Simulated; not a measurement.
# Pd/LiH/Pd: point defects in the barrier, part 6 of 7

Wanted: T(E) and conductance of Pd/LiH/Pd with and without defects. Both electrodes are Pd fcc(001) sqrt2 x sqrt2; the barrier is LiH rock salt(001) sqrt2 x sqrt2 (non-polar). In the first transport cell, after relaxation, the nearest pair of electrode and barrier is Pd–Li at 2.82 Å, along the normal, at the lower face and Pd–Li at 2.82 Å, along the normal, at the upper one. The defect repeats every 4.0 Å in its plane, so the defects form a dense ordered sheet. All share a net of side 4.01 Å, which strains the lower electrode by +1.8 % and the barrier by +0.0 %, against typed lattice constants near PBE's. The first steps treat the bulk electrodes alone.

PBE DFT, plane waves, PAW files (the session's first sound run).

So far, transmission at the Fermi level (a spin, zone mean): step 4 (transmission over a wide range of energy, inserted clean, gap between the …) 0.114; step 5 (conductance on a fine mesh, inserted clean, gap between the electrodes 11.59 Å) 0.110; step 7 (the open system: T(E), inserted Li vacancy in the middle, gap between the …) 0.0651; step 8 (conductance, inserted Li vacancy in the middle, gap between the electrodes …) 0.0618. Also channels of the lower lead: step 4 3.02; step 5 2.94.

## (9) Relaxation, 31 atoms, inserted H vacancy at the lower face

This step: PBE DFT, plane waves, PAW files.

System of this step: Pd/LiH/Pd with H vacancy at the lower face. The cell holds 31 atoms: 16 Pd, 7 H and 8 Li. Cell: a = 4.010 Å, b = 4.010 Å, c = 39.128 Å, α = 90.0°, β = 90.0°, γ = 90.0°. Vacuum lies along c.

The lattice around the defect needs a relaxation of its own. A short slab in vacuum serves: only the barrier and the layers next to it are taken over, and later cells can add or drop layers in the barrier's middle. The dipole correction removes the field that unlike faces would set up across the vacuum.

input.yaml

```yaml
crystal:
  lattice:
    - [4.01, 0.0, 0.0]
    - [0.0, 4.01, 0.0]
    - [0.0, 0.0, 39.128]
  atoms:
    - { symbol: Pd, position: [0.5, 0.0, 0.2044571662] }
    - { symbol: Pd, position: [0.0, 0.5, 0.2044571662] }
    - { symbol: Pd, position: [0.0, 0.0, 0.2541785933] }
    - { symbol: Pd, position: [0.5, 0.5, 0.2541785933] }
    - { symbol: Pd, position: [0.5, 0.0, 0.3039000204] }
    - { symbol: Pd, position: [0.0, 0.5, 0.3039000204] }
    - { symbol: Pd, position: [0.0, 0.0, 0.3536214476] }
    - { symbol: Pd, position: [0.5, 0.5, 0.3536214476] }
    - { symbol: H, position: [0.0, 0.5, 0.4231368841] }
    - { symbol: Li, position: [0.0, 0.0, 0.4231368841] }
    - { symbol: Li, position: [0.5, 0.5, 0.4231368841] }
    - { symbol: H, position: [0.0, 0.0, 0.4743789614] }
    - { symbol: H, position: [0.5, 0.5, 0.4743789614] }
    - { symbol: Li, position: [0.5, 0.0, 0.4743789614] }
    - { symbol: Li, position: [0.0, 0.5, 0.4743789614] }
    - { symbol: H, position: [0.5, 0.0, 0.5256210386] }
    - { symbol: H, position: [0.0, 0.5, 0.5256210386] }
    - { symbol: Li, position: [0.0, 0.0, 0.5256210386] }
    - { symbol: Li, position: [0.5, 0.5, 0.5256210386] }
    - { symbol: H, position: [0.0, 0.0, 0.5768631159] }
    - { symbol: H, position: [0.5, 0.5, 0.5768631159] }
    - { symbol: Li, position: [0.5, 0.0, 0.5768631159] }
    - { symbol: Li, position: [0.0, 0.5, 0.5768631159] }
    - { symbol: Pd, position: [0.5, 0.0, 0.6463785524] }
    - { symbol: Pd, position: [0.0, 0.5, 0.6463785524] }
    - { symbol: Pd, position: [0.0, 0.0, 0.6960999796] }
    - { symbol: Pd, position: [0.5, 0.5, 0.6960999796] }
    - { symbol: Pd, position: [0.5, 0.0, 0.7458214067] }
    - { symbol: Pd, position: [0.0, 0.5, 0.7458214067] }
    - { symbol: Pd, position: [0.0, 0.0, 0.7955428338] }
    - { symbol: Pd, position: [0.5, 0.5, 0.7955428338] }
kpoints:
  mp_grid: { grid: [6, 6, 1] }
scf:
  occupations: { method: fermi_dirac, width: 0.1 }
  max_iter: 150
hamiltonian:
  xc: pbe
efield:
  axis: 3
  dipole_correction: true
relax:
  f_tol: 0.04
  max_steps: 60
output:
  forces: true
```

The run is started by

```console
dft run input.yaml --threads 8 --pin off --max-ram 40960MiB --backend cuda --events-out ev --progress --plain --runs-dir out --max-vram 78GiB
```

Numbers of over 12 decimals in the logs are rounded to 6 here.

What it wrote:

```text
[...]
Crystal: 31 atoms, lattice volume = 629.182 Å³
Basis set: ecut = 420 eV, 12291 PW (Γ), exchange–correlation on 54×54×540 points (8 copies of the dense FFT grid, shifted against one another)
Bands: 192, of which v1, the nominal top of the filled ones, is band 160 counted from 1 (159 counted from 0)
Symmetry: 8 space group operations
[...]
k-points: 10 of 36
[...]
- { symbol: Li, position: [0, 0.0, 0.527140] }
    - { symbol: Li, position: [0.5, 0.5, 0.527140] }
    - { symbol: H, position: [0, 0.0, 0.574280] }
    - { symbol: H, position: [0.5, 0.5, 0.574280] }
    - { symbol: Li, position: [0.5, 0.0, 0.580504] }
    - { symbol: Li, position: [0, 0.5, 0.580477] }
[...]
- { symbol: Pd, position: [0.5, 0.0, 0.749429] }
    - { symbol: Pd, position: [0, 0.5, 0.749432] }
    - { symbol: Pd, position: [0, 0.0, 0.797753] }
    - { symbol: Pd, position: [0.5, 0.5, 0.797753] }
[key lines of the parts left out:]
SCF converged after 10 iterations
Dipole field:    D = -0.000410 V/Å  (p = -0.001424 e·Å, saw-weighted, corrected)
Work function:   Φ+ = 5.0710 eV   Φ− = 5.0550 eV
```

The job ended after 8.3 s (1 × NVIDIA GB200 with 8 threads of Arm Neoverse V2, shared host; peak memory 1.2 GiB; 24 s of CPU time).

Step by step:

```
step  energy less that of the first step (eV)  largest force component (eV/Å)
   1                                   0.0000                          0.7969
   2                                  -0.3979                          0.1813
   3                                  -0.4550                          0.0963
   4                                  -0.4664                          0.0596
   5                                  -0.4715                          0.0407
   6                                  -0.4724                          0.0365
```

Forces are held to the 8 operations that the run works with; a distortion that breaks them can't arise in this run.

The atoms that moved most (Å):

```
atom     dx     dy      dz  length
 H13  0.000  0.000  -0.309   0.309
 H12  0.000  0.000  -0.309   0.309
Li10  0.000  0.000  -0.266   0.266
Li11  0.000  0.000  -0.266   0.266
Pd25  0.000  0.000   0.228   0.228
Pd24  0.000  0.000   0.227   0.227
 H17  0.000  0.000  -0.194   0.194
Li15  0.000  0.000  -0.179   0.179
```

The largest force component on a free atom ends at 0.036 eV/Å. The work functions of the outer faces are 5.06 and 5.07 eV.

## (10) The open system: T(E), inserted H vacancy at the lower face, gap between the electrodes 11.71 Å

This step: PBE DFT, plane waves, PAW files; ballistic transmission by layer matching between semi-infinite leads.

System of this step: Pd/LiH/Pd with H vacancy at the lower face. The cell holds 59 atoms: 44 Pd, 7 H and 8 Li. Its edges and angles: a = 4.010 Å, b = 4.010 Å, c = 64.167 Å, α = 90.0°, β = 90.0°, γ = 90.0°. Regions: left electrode, 22 atoms (22 Pd); barrier, 15 atoms (7 H and 8 Li); right electrode, 22 atoms (22 Pd). Vacuum lies along c.

A wide window again for the changed junction, to set beside the clean one.

input.yaml

```yaml
crystal:
  lattice:
    - [4.01, 0.0, 0.0]
    - [0.0, 4.01, 0.0]
    - [0.0, 0.0, 64.1666857141]
  atoms:
    - { symbol: Pd, position: [0.0, 0.0, 0.1090908767] }
    - { symbol: Pd, position: [0.5, 0.5, 0.1090908767] }
    - { symbol: Pd, position: [0.5, 0.0, 0.1390903714] }
    - { symbol: Pd, position: [0.0, 0.5, 0.1390903714] }
    - { symbol: Pd, position: [0.0, 0.0, 0.169089866] }
    - { symbol: Pd, position: [0.5, 0.5, 0.169089866] }
    - { symbol: Pd, position: [0.5, 0.0, 0.1990893607] }
    - { symbol: Pd, position: [0.0, 0.5, 0.1990893607] }
    - { symbol: Pd, position: [0.0, 0.0, 0.2290888553] }
    - { symbol: Pd, position: [0.5, 0.5, 0.2290888553] }
    - { symbol: Pd, position: [0.5, 0.0, 0.25908835] }
    - { symbol: Pd, position: [0.0, 0.5, 0.25908835] }
    - { symbol: Pd, position: [0.0, 0.0, 0.2890878447] }
    - { symbol: Pd, position: [0.5, 0.5, 0.2890878447] }
    - { symbol: Pd, position: [0.5, 0.0, 0.3190873393] }
    - { symbol: Pd, position: [0.0, 0.5, 0.3190873393] }
    - { symbol: Pd, position: [0.0, 0.0, 0.349086834] }
    - { symbol: Pd, position: [0.5, 0.5, 0.349086834] }
    - { symbol: Pd, position: [0.5, 0.0, 0.3790863286] }
    - { symbol: Pd, position: [0.0, 0.5, 0.3790863286] }
    - { symbol: Pd, position: [0.0, 0.0, 0.4088091098] }
    - { symbol: Pd, position: [0.5, 0.5, 0.4088091098] }
    - { symbol: H, position: [0.0, 0.5, 0.4500875945] }
    - { symbol: Li, position: [0.0, 0.0, 0.4475480686] }
    - { symbol: Li, position: [0.5, 0.5, 0.4475480686] }
    - { symbol: H, position: [0.0, 0.0, 0.4781154843] }
    - { symbol: H, position: [0.5, 0.5, 0.4781154843] }
    - { symbol: Li, position: [0.5, 0.0, 0.4841745741] }
    - { symbol: Li, position: [0.0, 0.5, 0.4801492616] }
    - { symbol: H, position: [0.5, 0.0, 0.5123113027] }
    - { symbol: H, position: [0.0, 0.5, 0.5111620311] }
    - { symbol: Li, position: [0.0, 0.0, 0.51510672] }
    - { symbol: Li, position: [0.5, 0.5, 0.51510672] }
    - { symbol: H, position: [0.0, 0.0, 0.5438517577] }
    - { symbol: H, position: [0.5, 0.5, 0.5438517577] }
    - { symbol: Li, position: [0.5, 0.0, 0.5476472234] }
    - { symbol: Li, position: [0.0, 0.5, 0.547630615] }
    - { symbol: Pd, position: [0.5, 0.0, 0.5913499839] }
    - { symbol: Pd, position: [0.0, 0.5, 0.5913699109] }
    - { symbol: Pd, position: [0.0, 0.0, 0.6209136714] }
    - { symbol: Pd, position: [0.5, 0.5, 0.6209136714] }
    - { symbol: Pd, position: [0.5, 0.0, 0.650913166] }
    - { symbol: Pd, position: [0.0, 0.5, 0.650913166] }
    - { symbol: Pd, position: [0.0, 0.0, 0.6809126607] }
    - { symbol: Pd, position: [0.5, 0.5, 0.6809126607] }
    - { symbol: Pd, position: [0.5, 0.0, 0.7109121553] }
    - { symbol: Pd, position: [0.0, 0.5, 0.7109121553] }
    - { symbol: Pd, position: [0.0, 0.0, 0.74091165] }
    - { symbol: Pd, position: [0.5, 0.5, 0.74091165] }
    - { symbol: Pd, position: [0.5, 0.0, 0.7709111447] }
    - { symbol: Pd, position: [0.0, 0.5, 0.7709111447] }
    - { symbol: Pd, position: [0.0, 0.0, 0.8009106393] }
    - { symbol: Pd, position: [0.5, 0.5, 0.8009106393] }
    - { symbol: Pd, position: [0.5, 0.0, 0.830910134] }
    - { symbol: Pd, position: [0.0, 0.5, 0.830910134] }
    - { symbol: Pd, position: [0.0, 0.0, 0.8609096286] }
    - { symbol: Pd, position: [0.5, 0.5, 0.8609096286] }
    - { symbol: Pd, position: [0.5, 0.0, 0.8909091233] }
    - { symbol: Pd, position: [0.0, 0.5, 0.8909091233] }
kpoints:
  mp_grid: { grid: [8, 8, 1] }
scf:
  occupations: { method: fermi_dirac, width: 0.1 }
  max_iter: 150
hamiltonian:
  xc: pbe
output:
  transmission:
    kmesh: [8, 8]
    e_range: [-2.1, 2.1]
    de: 0.07
    leads: [[8, 10], [47, 49]]
  dos: { projected: true, e_range: [-6, 5], de: 0.05 }
  write_potential: true
  write_density: true
  volumetric_format: npy
```

What it wrote:

```text
[...]
Crystal: 59 atoms, lattice volume = 1031.807 Å³
Basis set: ecut = 420 eV, 20135 PW (Γ)
Bands: 494, of which v1, the nominal top of the filled ones, is band 412 counted from 1 (411 counted from 0)
Symmetry: 8 space group operations
[...]
k-points: 15 of 64
[...]
SCF converged after 12 iterations
[...]
--- Transmission ---
  basis      : 137 plane waves across, 56 finite elements along
  points     : 15, standing for a mesh of 8 x 8
  on the GPU : 15 of these points
[...]
channels       : 3.015625e0 a spin
[...]
slowest decay  : 0.0771 /Å at (0.5000, 0.2500)
[...]
channels       : 3.015625e0 a spin
[...]
slowest decay  : 0.0775 /Å at (0.5000, 0.2500)
  junction   : crystal 0 to crystal 1, 16.36 to 47.28 Å
    transmission   : 1.920141e-2 a spin
[...]
```

It took 30 s on 1 × NVIDIA GB200 with 8 threads; peak memory 5.1 GiB.

One spin. Table of transmission, zone mean by energy, zero at the Fermi level:

```
energy (eV)  transmission, zone mean
      -2.10                    0.234
      -1.96                    0.265
      -1.89                    0.144
      -1.82                    0.208
      -1.75                    0.117
      -1.68                    0.151
      -1.54                    0.111
      -1.47                    0.204
      -1.40                    0.171
      -1.33                    0.171
      -1.19                    0.143
      -1.05                    0.119
      -0.98                    0.156
      -0.84                   0.0840
      -0.77                    0.106
      -0.63                   0.0574
      -0.49                   0.0528
      -0.42                   0.0447
      -0.28                   0.0349
      -0.14                   0.0169
      -0.07                   0.0223
       0.00                   0.0192
       0.07                   0.0175
       0.14                   0.0150
       0.28                   0.0123
       0.42                   0.0111
       0.49                   0.0107
       0.63                   0.0110
       0.77                   0.0127
       0.84                   0.0138
       0.98                   0.0175
       1.05                   0.0203
       1.19                   0.0259
       1.33                   0.0396
       1.40                   0.0515
       1.54                   0.0659
       1.68                   0.0796
       1.75                   0.0869
       1.89                    0.105
       1.96                    0.118
       2.10                    0.149
```

At the Fermi level the transmission is 0.019, as a zone mean for one spin on this coarse mesh. At the Fermi level the layers of this cell's barrier hold from 0.012 to 0.1 states an eV and atom. In the worse lead the potential repeats within 1.8 meV, which the program lets pass.

## (11) Conductance, inserted H vacancy at the lower face, gap between the electrodes 11.71 Å

The conductance of the changed junction, on the mesh and energies of the first conductance run.

input.yaml, as its differences from that of step 10:

```diff
@@ -74,9 +74,5 @@
   transmission:
-    kmesh: [8, 8]
-    e_range: [-2.1, 2.1]
-    de: 0.07
+    kmesh: [16, 16]
+    e_range: [-0.26, 0.27]
+    de: 0.0375
     leads: [[8, 10], [47, 49]]
-  dos: { projected: true, e_range: [-6, 5], de: 0.05 }
-  write_potential: true
-  write_density: true
-  volumetric_format: npy
```

What it wrote:

```text
[...]
Crystal: 59 atoms, lattice volume = 1031.807 Å³
Basis set: ecut = 420 eV, 20135 PW (Γ)
Bands: 494, of which v1, the nominal top of the filled ones, is band 412 counted from 1 (411 counted from 0)
Symmetry: 8 space group operations
[...]
k-points: 15 of 64
[...]
filled         : 35.5 meV over the level at which it is neutral
    channels       : 3.003906e0 a spin
[...]
slowest decay  : 0.0674 /Å at (0.5000, 0.4375)
[...]
filled         : 35.1 meV over the level at which it is neutral
    channels       : 3.066406e0 a spin
[...]
slowest decay  : 0.0663 /Å at (0.5000, 0.4375)
  junction   : crystal 0 to crystal 1, 16.36 to 47.28 Å
    transmission   : 1.983409e-2 a spin
[...]
resistance     : 1.0418e-1 Ω µm² beyond half of each lead's own
[key lines of the parts left out:]
SCF converged after 12 iterations
Free energy (F): -308555.714674 eV
```

Run time: 57 s. Hardware: 1 × NVIDIA GB200 with 8 threads; peak memory 1.9 GiB; 6.2 min of CPU time.

G = 9.5e12 S/m² (1/G = 0.105 Ω µm²), 0.17 times the clean junction. Apart from band edges and resonances, the largest error estimate is 9.7 %, from the mesh across the current. For edges and narrow resonances that could lie between the energies solved the program puts 22 %, while dropping every other energy moves G by 0.7 %. In the worse lead the potential repeats within 1.8 meV, which the program lets pass.

## (12) The runs side by side

This step: Conductance with and without a point defect in the barrier.

No new run: the results side by side.

The runs:

```
                      level        run  G (S/m²)  resistance beyond half of each lead's own (Ω µm²)  core seconds
                      clean  converged   5.51e13                                            0.01748         367.9
   Li vacancy in the middle  converged   3.16e13                                            0.03094         443.2
H vacancy at the lower face  converged   9.54e12                                             0.1042         373.2
```

[end of part 6 of 7]

[Logs are printed without paths, hosts, clocks, repeated set-up lines and the standing remarks that a program may print on its own settings, such as how far it seeks lower states.]

[Hosts, paths, dates, database ids (printed as entryN), source tags and the programs' standing remarks are cut or masked in the printed files.]
